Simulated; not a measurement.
Computed results, one entry a study.

### Lattice dynamics of AlP (model cell, started as NiAs type)

It takes space group P6_3/mmc (No. 194, hexagonal). Conventional cell: a = 3.599 Å, b = 3.599 Å, c = 5.790 Å, α = 90.00°, β = 90.00°, γ = 120.00°. Nearest to Al lie 6 P at 2.53 Å. Nearest to P lie 6 Al at 2.53 Å. Farther neighbours are not listed.

```xyz
4
Lattice="3.5995 0.0000 0.0000 -1.7998 3.1173 0.0000 0.0000 0.0000 5.7898" Properties=species:S:1:pos:R:3 pbc="T T T"
Al    0.0000    0.0000    0.0000
Al    0.0000    0.0000    2.8949
P     0.0000    2.0782    1.4474
P     1.7997    1.0391    4.3423
```

```
method                                                  : DFT PBE, scalar-relativistic, plane waves, PAW
program                                                 : unnamed code
settings of one run                                     : cutoff 420 eV, 12×12×6 k-mesh, 3×3×2 q-mesh, Methfessel-Paxton occupations, smearing width 0.15 eV
cost                                                    : 5 runs, 1.7 min in all on 4 threads of AMD EPYC 9R45, shared host (the runs of this entry)
notes                                                   : The structure was built from a prototype and need not be the compound’s stable phase. The program’s warnings: phonon interpolation lacks quadrupole term. With no gap, or one that is small against the smearing, the frequencies hang on the k mesh and the smearing, most of all near Kohn anomalies. The starting cell was built on a prototype and not taken from a measurement, so the phase need not exist. These are harmonic frequencies at zero temperature: anharmonic shifts, linewidths and thermal expansion are left out.
space group after relaxation (within 0.01 Å)            : P6_3/mmc
volume per atom                                         : 16.2 Å³
electronic character                                    : no gap on this mesh
highest optical mode at the zone centre (no LO-TO term) : 421 cm⁻¹
lowest optical zone-centre mode                         : 178 cm⁻¹
lowest mode on the q mesh (acoustic modes at Γ apart)   : 98.3 cm⁻¹
highest frequency on the path or at a solved wavevector : 421 cm⁻¹
zero-point energy per atom                              : 45.3 meV
heat capacity at 300 K                                  : 22.1 J/(mol atoms K)
vibrational entropy at 300 K                            : 24.2 J/(mol atoms K)
Debye temperature (second moment)                       : 477 K
imaginary modes on the 3×3×2 q mesh                     : none
```

The structure is a minimum as far as tested: no mode is imaginary at the 6 irreducible wavevectors of the 3×3×2 mesh, and the softest away from the acoustic zeros lies at 98 cm⁻¹. The optical modes at Γ span 178 to 421 cm⁻¹.

[Logs are printed without paths, hosts, clocks, repeated set-up lines and the standing remarks that a program may print on its own settings, such as how far it seeks lower states.]

[Hosts, paths, dates, database ids (printed as entryN), source tags and the programs' standing remarks are cut or masked in the printed files.]
